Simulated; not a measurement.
## Te2Pt (1T sheet): how robust is the cRPA U?

Wanted: the sensitivity and cost of U and J for Te2Pt (1T sheet).

Program: an electronic-structure code. Level of theory: constrained RPA on PBEsol, plane waves, PAW. Results are calculated unless marked as measured.

This is a report of a sequence of runs, with most program output left out.

### 1. Set-up

The cell holds 3 atoms: 1 Pt and 2 Te. Cell: a = 3.973 Å, b = 3.973 Å, c = 30.559 Å, α = 90.0°, β = 90.0°, γ = 120.0°. Vacuum lies along c.

The structure was relaxed with PBEsol. The structure was generated from a model, not taken from a measurement. The runs that relaxed it are not among those shown. The program's search for lower electronic states was switched off, so nothing shows that the state found is the lowest. Spin-orbit coupling is left out unless a step names it. The default PAW set here is soft_2. Its files were made with PBE. The Coulomb interaction is cut off across the vacuum.

### 2. Base: Pt t2g + anion p, bands v9 to v1, 6×6×1 mesh, medium accuracy

Constrained RPA screens the interaction with every transition except those inside the target bands, which a later many-body model would treat itself.

input.yaml reads:

```yaml
crystal:
  lattice:
    - [0.0, 2.80908824, 2.80908824]
    - [2.80908824, -2.80908824, 0.0]
    - [17.64338601, 17.64338601, -17.64338601]
  atoms:
    - { symbol: Pt, position: [0.0, 0.0, 0.317082818] }
    - { symbol: Te, position: [0.3333333333, 0.6666666667, 0.3620681304] }
    - { symbol: Te, position: [0.6666666667, 0.3333333333, 0.2720975056] }
  periodic: [true, true, false]
kpoints:
  mp_grid: { grid: [6, 6, 1] }
hamiltonian:
  xc: pbesol
scf:
  occupations: { method: gaussian, width: 0.08 }
  n_extra_bands: 19
  max_iter: 150
  lower_state_search: "off"
output:
  crpa:
    kmesh: [6, 6, 1]
    target_bands: [v9, v1]
    projections:
      - { species: Pt, l: d, shell: 5, orbitals: [dxz, dyz, dxy] }
      - { species: Te, l: p, shell: 5 }
  local_orbitals:
    kmesh: [12, 12, 1]
    orbitals:
      - { species: Pt, l: d, shell: 5, orbitals: [dxz, dyz, dxy] }
      - { species: Te, l: p, shell: 5 }
    window: { bands: [v9, v1] }
    seedname: lo
```

On the command line:

```console
$ dft run input.yaml --threads 8 --pin off --max-ram 14745MiB --backend cpu --events-out ev --progress --plain --runs-dir out
```

The job ended after 6.6 min (8 threads of Arm Neoverse V2, shared host; peak memory 4.1 GiB; 51 min of CPU time).

Numbers from this step:

```
U                                                 : 2.915 eV
U prime (inter-orbital)                           : 2.048 eV
J                                                 : 0.4207 eV
bare V                                            : 14.77 eV
bare J                                            : 0.6078 eV
stated bound on U                                 : 0.002972 eV
U over bare V                                     : 0.1974
electrons in the window                           : 18
head of the constrained inverse dielectric matrix : 0.3789
least eigenvalue of the projection's overlap      : 0.2012
target functions                                  : 9
bands in the sums                                 : 50
r.m.s. miss of the model bands                    : 0.006534 eV
width of the target bands                         : 6.405 eV
weight of the projected orbitals in the window    : 0.9311
```

On the Pt t2g shell, screening brings the on-site interaction from 14.8 eV down to U = 2.91 eV.

### 3. Changed: 3×3×1 mesh

Changes to input.yaml since step 2:

```diff
@@ -21,3 +21,3 @@
   crpa:
-    kmesh: [6, 6, 1]
+    kmesh: [3, 3, 1]
     target_bands: [v9, v1]
@@ -26,8 +26 @@
       - { species: Te, l: p, shell: 5 }
-  local_orbitals:
-    kmesh: [12, 12, 1]
-    orbitals:
-      - { species: Pt, l: d, shell: 5, orbitals: [dxz, dyz, dxy] }
-      - { species: Te, l: p, shell: 5 }
-    window: { bands: [v9, v1] }
-    seedname: lo
```

Wall time 57 s (8 threads); peak memory 3.2 GiB.

This step gave:

- U: 3.367 eV
- U prime (inter-orbital): 2.503 eV
- J: 0.4185 eV
- bare V: 14.76 eV
- bare J: 0.6046 eV
- stated bound on U: 0.005809 eV
- U over bare V: 0.2281
- electrons in the window: 18
- head of the constrained inverse dielectric matrix: 0.5206
- least eigenvalue of the projection's overlap: 0.2012
- target functions: 9
- bands in the sums: 50
- width of the target bands: 6.405 eV
- weight of the projected orbitals in the window: 0.9311

On the Pt t2g shell, screening brings the on-site interaction from 14.8 eV down to U = 3.37 eV.

### 4. Changed: accuracy high

Changes to input.yaml since step 3:

```diff
@@ -21,3 +21,3 @@
   crpa:
-    kmesh: [3, 3, 1]
+    kmesh: [6, 6, 1]
     target_bands: [v9, v1]
@@ -26 +26,2 @@
       - { species: Te, l: p, shell: 5 }
+    accuracy: high
```

Elapsed: 7.6 min, on 8 threads; peak memory 4.2 GiB.

Numbers from this step:

```
U                                                 : 2.915 eV
U prime (inter-orbital)                           : 2.048 eV
J                                                 : 0.4207 eV
bare V                                            : 14.77 eV
bare J                                            : 0.6078 eV
stated bound on U                                 : 3.49e-4 eV
U over bare V                                     : 0.1974
electrons in the window                           : 18
head of the constrained inverse dielectric matrix : 0.3789
least eigenvalue of the projection's overlap      : 0.2012
target functions                                  : 9
bands in the sums                                 : 50
width of the target bands                         : 6.405 eV
weight of the projected orbitals in the window    : 0.9311
```

On the Pt t2g shell, screening brings the on-site interaction from 14.8 eV down to U = 2.92 eV.

### 5. Changed: sums over states on smooth products

Changes to input.yaml since step 4:

```diff
@@ -26,2 +26,5 @@
       - { species: Te, l: p, shell: 5 }
-    accuracy: high
+    accuracy: sum_over_states
+    pair_densities: pseudo
+    n_empty_bands: 50
+    ecut_chi: 136
```

Elapsed: 25 s, on 8 threads; peak memory 1.3 GiB; 3 min of CPU time.

This variant gives U = 3.12 eV against 2.91 eV. It is a finite sum over empty states with no bound on its error and stays out of the table below.

### 6. Changed: spin-orbit coupling, which the program doesn't serve

This step: constrained RPA on PBEsol with spin-orbit coupling, plane waves, PAW.

Changes to input.yaml since step 5:

```diff
@@ -19,2 +19,5 @@
   lower_state_search: "off"
+magnetization:
+  noncollinear: true
+  spin_orbit: true
 output:
@@ -26,5 +29 @@
       - { species: Te, l: p, shell: 5 }
-    accuracy: sum_over_states
-    pair_densities: pseudo
-    n_empty_bands: 50
-    ecut_chi: 136
```

It took 0.02 s on 8 threads; peak memory 0.034 GiB.

The program refused the input before any cycle.

The program's message: “Error: output.crpa with magnetization.noncollinear: true — the cRPA pipeline runs scalar-band solve channels only (unpolarised or collinear) — spinor oscillator elements are not implemented; use a col …”

The fault put into this input: spin-orbit coupling, which the program doesn't serve.

### 7. Changed: LDA

This step: constrained RPA on LDA, plane waves, PAW.

Changes to input.yaml since step 6:

```diff
@@ -13,3 +13,3 @@
 hamiltonian:
-  xc: pbesol
+  xc: lda
 scf:
@@ -19,5 +19,2 @@
   lower_state_search: "off"
-magnetization:
-  noncollinear: true
-  spin_orbit: true
 output:
```

It took 6.5 min on 8 threads; peak memory 4.1 GiB; 50 min of CPU time.

This step gave:

```yaml
u: 2.900 eV
u_prime_inter_orbital: 2.033 eV
j: 0.4207 eV
bare_v: 14.77 eV
bare_j: 0.6080 eV
stated_bound_on_u: 0.002931 eV
u_over_bare_v: 0.1964
electrons_in_the_window: 18
head_of_the_constrained_inverse_dielectric_matrix: 0.3755
least_eigenvalue_of_the_projection_s_overlap: 0.2007
target_functions: 9
bands_in_the_sums: 50
width_of_the_target_bands: 6.383 eV
weight_of_the_projected_orbitals_in_the_window: 0.9314
```

On the Pt t2g shell, screening brings the on-site interaction from 14.8 eV down to U = 2.90 eV.

### 8. Changed: strain -1.5%

This step: constrained RPA on PBEsol, plane waves, PAW.

The cell differs from the one that the last finished run ended in (a 3.973 → 3.913 Å, b 3.973 → 3.913 Å).

Changes to input.yaml since step 7:

```diff
@@ -2,4 +2,4 @@
   lattice:
-    - [0.0, 2.80908824, 2.80908824]
-    - [2.80908824, -2.80908824, 0.0]
+    - [0.0, 2.7669519164, 2.7669519164]
+    - [2.7669519164, -2.7669519164, 0.0]
     - [17.64338601, 17.64338601, -17.64338601]
@@ -13,3 +13,3 @@
 hamiltonian:
-  xc: lda
+  xc: pbesol
 scf:
@@ -26 +26,8 @@
       - { species: Te, l: p, shell: 5 }
+  local_orbitals:
+    kmesh: [12, 12, 1]
+    orbitals:
+      - { species: Pt, l: d, shell: 5, orbitals: [dxz, dyz, dxy] }
+      - { species: Te, l: p, shell: 5 }
+    window: { bands: [v9, v1] }
+    seedname: lo
```

Elapsed: 6.4 min, on 8 threads; peak memory 4 GiB; 50 min of CPU time.

This step gave:

* U: 2.953 eV
* U prime (inter-orbital): 2.085 eV
* J: 0.4213 eV
* bare V: 14.77 eV
* bare J: 0.6079 eV
* stated bound on U: 0.002981 eV
* U over bare V: 0.1999
* electrons in the window: 18
* head of the constrained inverse dielectric matrix: 0.3794
* least eigenvalue of the projection's overlap: 0.1958
* target functions: 9
* bands in the sums: 50
* r.m.s. miss of the model bands: 0.006654 eV
* width of the target bands: 6.719 eV
* weight of the projected orbitals in the window: 0.9297

On the Pt t2g shell, screening brings the on-site interaction from 14.8 eV down to U = 2.95 eV.

### 9. Side by side

Times are wall times on 8 threads of Arm Neoverse V2, shared host, good to a factor of about two.

| run | bare V (eV) | U (eV) | J (eV) | bound on U (eV) | width (eV) | time |
| --- | --- | --- | --- | --- | --- | --- |
| target window | 14.77 | 2.915 | 0.421 | 0.0030 | 6.40 | 6.6 min |
| 3×3×1 mesh | 14.76 | 3.367 | 0.419 | 0.0058 | 6.40 | 57 s |
| accuracy high | 14.77 | 2.915 | 0.421 | 0.0003 | 6.40 | 7.6 min |
| LDA | 14.77 | 2.900 | 0.421 | 0.0029 | 6.38 | 6.5 min |
| strain -1.5% | 14.77 | 2.953 | 0.421 | 0.0030 | 6.72 | 6.4 min |

### 10. What came out

- target window: U 2.91 eV, J 0.42 eV
- 3×3×1 mesh: U 3.37 eV, J 0.42 eV
- accuracy high: U 2.92 eV, J 0.42 eV
- LDA: U 2.90 eV, J 0.42 eV
- strain -1.5%: U 2.95 eV, J 0.42 eV

3×3×1 mesh moves U by +0.45 eV at 0.15 times the time. Accuracy high moves U by +0.0002 eV (within the solver's bounds, for the mean over orbitals). LDA moves U by −0.02 eV. Strain -1.5% moves U by +0.04 eV. The printed bound covers the solver alone, not the mesh, and no denser mesh than the base was run. The parent state is non-magnetic and the interaction static (zero frequency); U depends on the window and the orbitals, so it belongs to this model alone. Spin-orbit coupling, which is strong for atoms this heavy, is left out. A window that holds the anion p bands defines a model with explicit ligands; its U belongs to that model and is not the U of DFT+U.

[Paths, hosts, dates, memory and timing lines, banners, echoed tables and standing remarks are left out of the program output.]

[Logs are printed without paths, hosts, clocks, repeated set-up lines and the standing remarks that a program may print on its own settings, such as how far it seeks lower states.]

[Runs of the session that timed out or met a known fault of the program may be left out.]

[Hosts, paths, dates, database ids (printed as entryN), source tags and the programs' standing remarks are cut or masked in the printed files.]
